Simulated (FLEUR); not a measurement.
# Collinear magnetic orders of 2 ML Fe on Ir(001), 3 substrate layers with FLEUR, part 3 of 3

A self-consistent run ends on one state, which hangs on the start. Several orders of 2 ML Fe on Ir(001), 3 substrate layers are started in FLEUR and their energies compared.

FLEUR MaX-R8.1; PBEsol; all-electron FLAPW film, Dirac cores, scalar-relativistic bands.

So far, largest spin moment in the muffin-tin sphere (μB): step 2 (run 1 (ferro ++)) 2.96; step 3 (ferrimagnetic, start moments [0.0, 0.0, 0.0, 2.8, -2.8] μB) 2.61.

**5. Another try**

Level of this step: PBEsol; all-electron FLAPW film, Dirac cores, scalar-relativistic bands with spin-orbit coupling (FLEUR).

A slip in the input shows what the program catches and what it lets pass.

Contents of inp.xml:

```
<?xml version="1.0" encoding="UTF-8" standalone="no"?>
<fleurInput fleurInputVersion="0.39">
   <comment>
      Fe2Ir3
   </comment>
   <calculationSetup>
      <cutoffs Kmax="3.63" Gmax="10.9" GmaxXC="10.9" numbands="0"/>
      <scfLoop itmax="100" minDistance="0.00002" maxIterBroyd="15" imix="Anderson" alpha="0.03" precondParam="0.0" spinf="2.0" sdNocoIR="T"/>
      <coreElectrons ctail="T" frcor="F" kcrel="0" coretail_lmax="0"/>
      <xcFunctional name="PBEs" relativisticCorrections="F"/>
      <magnetism jspins="2"/>
      <soc l_soc="T" theta="0.37" phi="0.11" spav="F"/>
      <expertModes spex="0" secvar="F"/>
      <geometryOptimization l_f="F" forcealpha="1.0" forcemix="BFGS" epsdisp="0.00001" epsforce="0.00001"/>
      <ldaU l_linMix="F" mixParam="0.05" spinf="1.0"/>
   </calculationSetup>
   <cell>
      <bzIntegration valenceElectrons="77.0" mode="hist" fermiSmearingEnergy="0.00293995">
         <kPointListSelection listName="default-1"/>
         <xi:include xmlns:xi="http://www.w3.org/2001/XInclude" href="kpts.xml"> </xi:include>
      </bzIntegration>
      <xi:include xmlns:xi="http://www.w3.org/2001/XInclude" href="sym.xml"> </xi:include>
      <filmLattice scale="1.0" dVac="19.36" dTilda="21.86">
         <bravaisMatrixFilm>
            <row-1>    5.1193965729178723     0.0000000000000000</row-1>
            <row-2>    0.0000000000000000     5.1193965729178723</row-2>
         </bravaisMatrixFilm>
         <vacuumEnergyParameters vacuum="1" spinUp="-.25" spinDown="-.25"/>
         <vacuumEnergyParameters vacuum="2" spinUp="-.25" spinDown="-.25"/>
      </filmLattice>
   </cell>
   <atomSpecies>
      <species name="Iridium (Ir)" element="Ir" atomicNumber="77">
         <mtSphere radius="2.43" gridPoints="803" logIncrement="0.017"/>
         <atomicCutoffs lmax="10" lnonsphr="8"/>
         <electronConfig flipSpins="F">
            <coreConfig>(1s1/2) (2s1/2) (2p1/2) (2p3/2) (3s1/2) (3p1/2) (3p3/2) (4s1/2) (3d3/2) (3d5/2) (4p1/2) (4p3/2) (5s1/2) (4d3/2) (4d5/2) (4f5/2) (4f7/2)</coreConfig>
            <valenceConfig>(5p1/2) (5p3/2) (6s1/2) (5d3/2) (5d5/2)</valenceConfig>
            <stateOccupation state="(5d3/2)" spinUp="1.400000" spinDown="1.400000"/>
            <stateOccupation state="(5d5/2)" spinUp="2.100000" spinDown="2.100000"/>
         </electronConfig>
         <energyParameters s="6" p="6" d="5" f="5"/>
         <lo type="SCLO" l="1" n="5" eDeriv="0"/>
      </species>
      <species name="Iron (Fe) 2.800" element="Fe" atomicNumber="26">
         <mtSphere radius="2.26" gridPoints="747" logIncrement="0.016"/>
         <atomicCutoffs lmax="8" lnonsphr="6"/>
         <electronConfig flipSpins="F">
            <coreConfig>(1s1/2) (2s1/2) (2p1/2) (2p3/2)</coreConfig>
            <valenceConfig>(3s1/2) (3p1/2) (3p3/2) (4s1/2) (3d3/2) (3d5/2)</valenceConfig>
            <stateOccupation state="(3d3/2)" spinUp="1.4" spinDown="1.0"/>
            <stateOccupation state="(3d5/2)" spinUp="3.0" spinDown="0.6"/>
         </electronConfig>
         <energyParameters s="4" p="4" d="3" f="4"/>
         <lo type="SCLO" l="0" n="3" eDeriv="0"/>
         <lo type="SCLO" l="1" n="3" eDeriv="0"/>
      </species>
   </atomSpecies>
   <atomGroups>
      <atomGroup species="Iridium (Ir)">
         <filmPos label="                   1">.0000000000 .0000000000 -6.8482981483</filmPos>
         <force calculate="T" relaxXYZ="TTT"/>
      </atomGroup>
      <atomGroup species="Iridium (Ir)">
         <filmPos label="                   2">1.000/2.000 1.000/2.000 -3.2283641016</filmPos>
         <force calculate="T" relaxXYZ="TTT"/>
      </atomGroup>
      <atomGroup species="Iridium (Ir)">
         <filmPos label="                   3">.0000000000 .0000000000 .3916100978</filmPos>
         <force calculate="T" relaxXYZ="TTT"/>
      </atomGroup>
      <atomGroup species="Iron (Fe) 2.800">
         <filmPos label="                   4">1.000/2.000 1.000/2.000 3.7542049548</filmPos>
         <force calculate="T" relaxXYZ="TTT"/>
      </atomGroup>
      <atomGroup species="Iron (Fe) 2.800">
         <filmPos label="                   5">.0000000000 .0000000000 6.8482981483</filmPos>
         <force calculate="T" relaxXYZ="TTT"/>
      </atomGroup>
   </atomGroups>
   <output dos="F" band="F" slice="F">
      <bandDOS minEnergy="-.5*Htr" maxEnergy="0.5*Htr" sigma="0.015" storeEVData="T"/>
      <plotting iplot="0" polar="F">
         <plot TwoD="T" vec1="  1.0  0.0  0.0" vec2="  0.0  1.0  0.0" vec3="  0.0  0.0  1.0" zero="  0.0  0.0 -0.5" file="plot"/>
      </plotting>
      <moessbauerParams electricFieldGradient="F" isomerShift="F" coreHyperfine="F" valenceHyperfine="F"/>
   </output>
</fleurInput>
```

Contents of crystal.txt:

```
Fe2Ir3
&input film=T cartesian=F /
2.70906800000  0.00000000000  0.00000000000
0.00000000000  2.70906800000  0.00000000000
0.00000000000  0.00000000000  1.00000000000
1.8897261246
1.0 1.0 1.0

5
77 0.00000000000  0.00000000000  -6.84829814826
77 0.50000000000  0.50000000000  -3.22836410162
77 0.00000000000  0.00000000000  0.39161009780
26 0.50000000000  0.50000000000  3.75420495477 : 2.800
26 0.00000000000  0.00000000000  6.84829814826 : 2.800

&kpt div1=10 div2=10 div3=1 gamma=T /
```

Started as:

```bash
$ OMP_NUM_THREADS=1 inpgen -f crystal.txt > inpgen.log  # inp.xml is then edited as shown
$ OMP_NUM_THREADS=1 mpirun -n 8 fleur_MPI > fleur.log
```

Output:

```text
Welcome to FLEUR        (www.flapw.de)
      MaX-Release 8.1          (www.max-centre.eu)
************FLEUR-Warning*****************
Error message: Symmetry operations incompatible with spin quantization axis are present.
Error occurred in subroutine: check_input_switches
Hint: Recreate the input with inpgen while l_soc=T is set, so that the symmetry is reduced accordingly, or use the '-nosym' command line option of inpgen.
Error from PE:0/8
*****************************************
Warnings not ignored. To make the warning nonfatal create a file 'JUDFT_WARN_ONLY' in the working directory or start FLEUR with the -warn_only command line option.
Memory (rank 0): 0.031 GB (peak 0.029 GB)
```

Wall time 2.6 s (8 MPI ranks of AMD EPYC 9B45 (Zen 5), shared host); peak memory 0.22 GiB.

The run ended with an error.

The program's message: “Symmetry operations incompatible with spin quantization axis are present.”

The fault in the input: spin-orbit coupling along an axis that the symmetry forbids.

The symmetry operations must keep the spin axis; inpgen finds them when the axis is given by &soc.

**6. Ranking**

Free energies are divided by the number of seeded atoms.

Orders:

| start | final state | typed order kept | energy over the lowest (meV a seeded atom) | largest sphere moment (μB) | net moment (μB a primitive cell) | mesh matched | CPU time (s) |
| --- | --- | --- | --- | --- | --- | --- | --- |
| ferro ++ | ferromagnetic, with opposed induced moments | yes | 0 | 2.963 | 5.472 | yes | 565.2 |
| antiferro +- | ferrimagnetic | yes | 144.9 | 2.607 | 0.5255 | yes | 753.2 |
| no spin polarisation | non-magnetic | - | 468.9 | 0 | 0 | yes | 261.2 |

**7. Spin–orbit coupling, moments along z**

Spin–orbit coupling ties the spins to the lattice and lets orbital moments form.

A new self-consistent run of the start ferro ++, with the moments along z.

Contents of inp.xml:

```
<?xml version="1.0" encoding="UTF-8" standalone="no"?>
<fleurInput fleurInputVersion="0.39">
   <comment>
      Fe2Ir3
   </comment>
   <calculationSetup>
      <cutoffs Kmax="3.63" Gmax="10.9" GmaxXC="10.9" numbands="177"/>
      <scfLoop itmax="120" minDistance="0.00002" maxIterBroyd="15" imix="Anderson" alpha="0.03" precondParam="0.0" spinf="2.0" sdNocoIR="T"/>
      <coreElectrons ctail="T" frcor="F" kcrel="0" coretail_lmax="0"/>
      <xcFunctional name="PBEs" relativisticCorrections="F"/>
      <magnetism jspins="2"/>
      <soc l_soc="T" theta="0.0" phi="0.0" spav="F"/>
      <expertModes spex="0" secvar="F"/>
      <geometryOptimization l_f="F" forcealpha="1.0" forcemix="BFGS" epsdisp="0.00001" epsforce="0.00001"/>
      <ldaU l_linMix="F" mixParam="0.05" spinf="1.0"/>
   </calculationSetup>
   <cell>
      <bzIntegration valenceElectrons="77.0" mode="hist" fermiSmearingEnergy="0.00293995">
         <kPointListSelection listName="default-1"/>
         <xi:include xmlns:xi="http://www.w3.org/2001/XInclude" href="kpts.xml"> </xi:include>
      </bzIntegration>
      <xi:include xmlns:xi="http://www.w3.org/2001/XInclude" href="sym.xml"> </xi:include>
      <filmLattice scale="1.0" dVac="19.36" dTilda="21.86">
         <bravaisMatrixFilm>
            <row-1>    5.1193965729178723     0.0000000000000000</row-1>
            <row-2>    0.0000000000000000     5.1193965729178723</row-2>
         </bravaisMatrixFilm>
         <vacuumEnergyParameters vacuum="1" spinUp="-.25" spinDown="-.25"/>
         <vacuumEnergyParameters vacuum="2" spinUp="-.25" spinDown="-.25"/>
      </filmLattice>
   </cell>
   <atomSpecies>
      <species name="Iridium (Ir)" element="Ir" atomicNumber="77">
         <mtSphere radius="2.43" gridPoints="803" logIncrement="0.017"/>
         <atomicCutoffs lmax="10" lnonsphr="8"/>
         <electronConfig flipSpins="F">
            <coreConfig>(1s1/2) (2s1/2) (2p1/2) (2p3/2) (3s1/2) (3p1/2) (3p3/2) (4s1/2) (3d3/2) (3d5/2) (4p1/2) (4p3/2) (5s1/2) (4d3/2) (4d5/2) (4f5/2) (4f7/2)</coreConfig>
            <valenceConfig>(5p1/2) (5p3/2) (6s1/2) (5d3/2) (5d5/2)</valenceConfig>
            <stateOccupation state="(5d3/2)" spinUp="1.400000" spinDown="1.400000"/>
            <stateOccupation state="(5d5/2)" spinUp="2.100000" spinDown="2.100000"/>
         </electronConfig>
         <energyParameters s="6" p="6" d="5" f="5"/>
         <lo type="SCLO" l="1" n="5" eDeriv="0"/>
      </species>
      <species name="Iron (Fe) 2.800" element="Fe" atomicNumber="26">
         <mtSphere radius="2.26" gridPoints="747" logIncrement="0.016"/>
         <atomicCutoffs lmax="8" lnonsphr="6"/>
         <electronConfig flipSpins="F">
            <coreConfig>(1s1/2) (2s1/2) (2p1/2) (2p3/2)</coreConfig>
            <valenceConfig>(3s1/2) (3p1/2) (3p3/2) (4s1/2) (3d3/2) (3d5/2)</valenceConfig>
            <stateOccupation state="(3d3/2)" spinUp="1.4" spinDown="1.0"/>
            <stateOccupation state="(3d5/2)" spinUp="3.0" spinDown="0.6"/>
         </electronConfig>
         <energyParameters s="4" p="4" d="3" f="4"/>
         <lo type="SCLO" l="0" n="3" eDeriv="0"/>
         <lo type="SCLO" l="1" n="3" eDeriv="0"/>
      </species>
   </atomSpecies>
   <atomGroups>
      <atomGroup species="Iridium (Ir)">
         <filmPos label="                   1">.0000000000 .0000000000 -6.8482981483</filmPos>
         <force calculate="T" relaxXYZ="TTT"/>
      </atomGroup>
      <atomGroup species="Iridium (Ir)">
         <filmPos label="                   2">1.000/2.000 1.000/2.000 -3.2283641016</filmPos>
         <force calculate="T" relaxXYZ="TTT"/>
      </atomGroup>
      <atomGroup species="Iridium (Ir)">
         <filmPos label="                   3">.0000000000 .0000000000 .3916100978</filmPos>
         <force calculate="T" relaxXYZ="TTT"/>
      </atomGroup>
      <atomGroup species="Iron (Fe) 2.800">
         <filmPos label="                   4">1.000/2.000 1.000/2.000 3.7542049548</filmPos>
         <force calculate="T" relaxXYZ="TTT"/>
      </atomGroup>
      <atomGroup species="Iron (Fe) 2.800">
         <filmPos label="                   5">.0000000000 .0000000000 6.8482981483</filmPos>
         <force calculate="T" relaxXYZ="TTT"/>
      </atomGroup>
   </atomGroups>
   <output dos="F" band="F" slice="F">
      <bandDOS minEnergy="-.5*Htr" maxEnergy="0.5*Htr" sigma="0.015" storeEVData="T"/>
      <plotting iplot="0" polar="F">
         <plot TwoD="T" vec1="  1.0  0.0  0.0" vec2="  0.0  1.0  0.0" vec3="  0.0  0.0  1.0" zero="  0.0  0.0 -0.5" file="plot"/>
      </plotting>
      <moessbauerParams electricFieldGradient="F" isomerShift="F" coreHyperfine="F" valenceHyperfine="F"/>
   </output>
</fleurInput>
```

Contents of crystal.txt:

```
Fe2Ir3
&input film=T cartesian=F /
2.70906800000  0.00000000000  0.00000000000
0.00000000000  2.70906800000  0.00000000000
0.00000000000  0.00000000000  1.00000000000
1.8897261246
1.0 1.0 1.0

5
77 0.00000000000  0.00000000000  -6.84829814826
77 0.50000000000  0.50000000000  -3.22836410162
77 0.00000000000  0.00000000000  0.39161009780
26 0.50000000000  0.50000000000  3.75420495477 : 2.800
26 0.00000000000  0.00000000000  6.84829814826 : 2.800

&soc 0.0000000 0.0000000 /
&kpt div1=10 div2=10 div3=1 gamma=T /
```

Output:

```text
[banner, memory and clock lines left out]
Welcome to FLEUR        (www.flapw.de)
      MaX-Release 8.1          (www.max-centre.eu)

 ========== k-point set info ==========
 Selected k-point list: default-1
 k-point list type: mesh
 0 x 0 x 0
 Number of k points: 32

 [... set-up left out ...]
 Iteration:     1   Distance:      28.72866692 me/bohr^3
 Iteration:     2   Distance:      44.01366729 me/bohr^3
 Iteration:     3   Distance:      35.56726938 me/bohr^3
 Iteration:     4   Distance:      14.56073364 me/bohr^3
 Iteration:     5   Distance:      14.54917032 me/bohr^3
 Iteration:     6   Distance:      11.57618895 me/bohr^3
 Iteration:     7   Distance:      10.52956670 me/bohr^3
 Iteration:     8   Distance:       8.32427005 me/bohr^3
 Iteration:     9   Distance:       9.23369164 me/bohr^3
 Iteration:    10   Distance:       5.36343227 me/bohr^3
[... 50 iterations left out ...]
 Iteration:    61   Distance:       0.00003757 me/bohr^3
 Iteration:    62   Distance:       0.00002605 me/bohr^3
 Iteration:    63   Distance:       0.00002397 me/bohr^3
 Iteration:    64   Distance:       0.00002966 me/bohr^3
 Iteration:    65   Distance:       0.00005710 me/bohr^3
 Iteration:    66   Distance:       0.00005215 me/bohr^3
 Iteration:    67   Distance:       0.00007835 me/bohr^3
 Iteration:    68   Distance:       0.00004586 me/bohr^3
 Iteration:    69   Distance:       0.00002481 me/bohr^3
 Iteration:    70   Distance:       0.00001701 me/bohr^3

 ********************************************************************
 Run finished successfully
 Stop message:
   all done
 ********************************************************************

--- out.xml (last complete iteration) ---
<iteration numberForCurrentRun="   70" overallNumber="   70">
         [... left out ...]
         <bandgap value="0.0000000000" units="eV"/>
         <sumValenceSingleParticleEnergies value="-85.8669059262" units="Htr"/>
         <FermiEnergy value="-0.1540279976" units="Htr"/>
         [... left out ...]
         <magneticMomentsInMTSpheres units="muBohr">
            <globalMagMoment atomType="1" vec="0.00000   0.00000   0.02409"/>
            <globalMagMoment atomType="2" vec="0.00000   0.00000  -0.06834"/>
            <globalMagMoment atomType="3" vec="0.00000   0.00000   0.08067"/>
            <globalMagMoment atomType="4" vec="0.00000   0.00000   2.44936"/>
            <globalMagMoment atomType="5" vec="0.00000   0.00000   2.95868"/>
         </magneticMomentsInMTSpheres>
         <orbitalMomentsInMTSpheres units="muBohr">
            <globalMagMoment atomType="1" vec="0.00000   0.00000   0.00372"/>
            <globalMagMoment atomType="2" vec="0.00000   0.00000  -0.00734"/>
            <globalMagMoment atomType="3" vec="0.00000   0.00000  -0.00729"/>
            <globalMagMoment atomType="4" vec="0.00000   0.00000   0.06582"/>
            <globalMagMoment atomType="5" vec="0.00000   0.00000   0.08990"/>
         </orbitalMomentsInMTSpheres>
         [... left out ...]
         <totalEnergy value="   -56102.6185831663" units="Htr">
            <sumOfEigenvalues value="   -34496.4765958319">
               <coreElectrons value="-34410.6096899057"/>
               <valenceElectrons value="-85.8669059262"/>
            </sumOfEigenvalues>
         [... left out ...]
            <freeEnergy value="-56102.6238679554"/>
            <extrapolationTo0K value="-56102.6212255609"/>
         </totalEnergy>
         <densityConvergence units="me/bohr^3">
            <chargeDensity spin="1" distance="0.0000124663"/>
            <chargeDensity spin="2" distance="0.0000050466"/>
            <overallChargeDensity distance="0.0000085006"/>
            <spinDensity distance="0.0000170145"/>
         </densityConvergence>
      </iteration>
```

Elapsed: 4.1 min, on 8 MPI ranks; peak memory 1.2 GiB.

Spin moment in the muffin-tin sphere by atom:

```csv
atom,spin moment in the muffin-tin sphere (μB)
Ir1,0.02
Ir2,-0.07
Ir3,0.08
Fe4,2.45
Fe5,2.96
```

This step gave:

* free energy: -1526630.1675 eV
* program's band gap on this mesh (in a metal only a level spacing): 0 eV
* magnetization: 5.493 μB
* final state: ferromagnetic, with opposed induced moments
* orbital moment along the spin: 0.0899 μB

Orbital moment in the sphere, along the spin axis by atom:

| atom | orbital moment in the sphere, along the spin axis (μB) |
| --- | --- |
| Ir1 | 0.0037 |
| Ir2 | -0.0073 |
| Ir3 | -0.0073 |
| Fe4 | 0.0658 |
| Fe5 | 0.0899 |

**8. Summary of results**

```json
{
  "lowest state found": "ferromagnetic (typed ferro ++)",
  "largest site spin moment": "2.96 μB",
  "next finished state": "ferrimagnetic, 145 meV a seeded atom higher",
  "energy gained by spin polarisation": "469 meV a seeded atom",
  "orbital moment on the atom of largest spin, along its spin (spin–orbit run)": "0.0899 μB"
}
```

What this shows: The lowest state found is ferromagnetic, reached from the start ferro ++, with moments up to 2.96 μB. The next finished state costs 145 meV a seeded atom. The orbital moment is parallel to the spin. Only 3 starts were tried; other patterns of signs, canted and longer-period orders were not. A substrate of 3 unrelaxed layers is a model; thickness and relaxation can move these numbers.

[Logs and program files are shortened in this print: banners, set-up blocks, solver, clock and traceback lines can be left out without a mark of their own.]

[Logs are printed without paths, hosts, clocks, repeated set-up lines and the standing remarks that a program may print on its own settings, such as how far it seeks lower states.]

[Hosts, paths, dates, database ids (printed as entryN), source tags and the programs' standing remarks are cut or masked in the printed files.]

[Where a cell is said to come from a database of computed structures, the database is the Materials Project.]
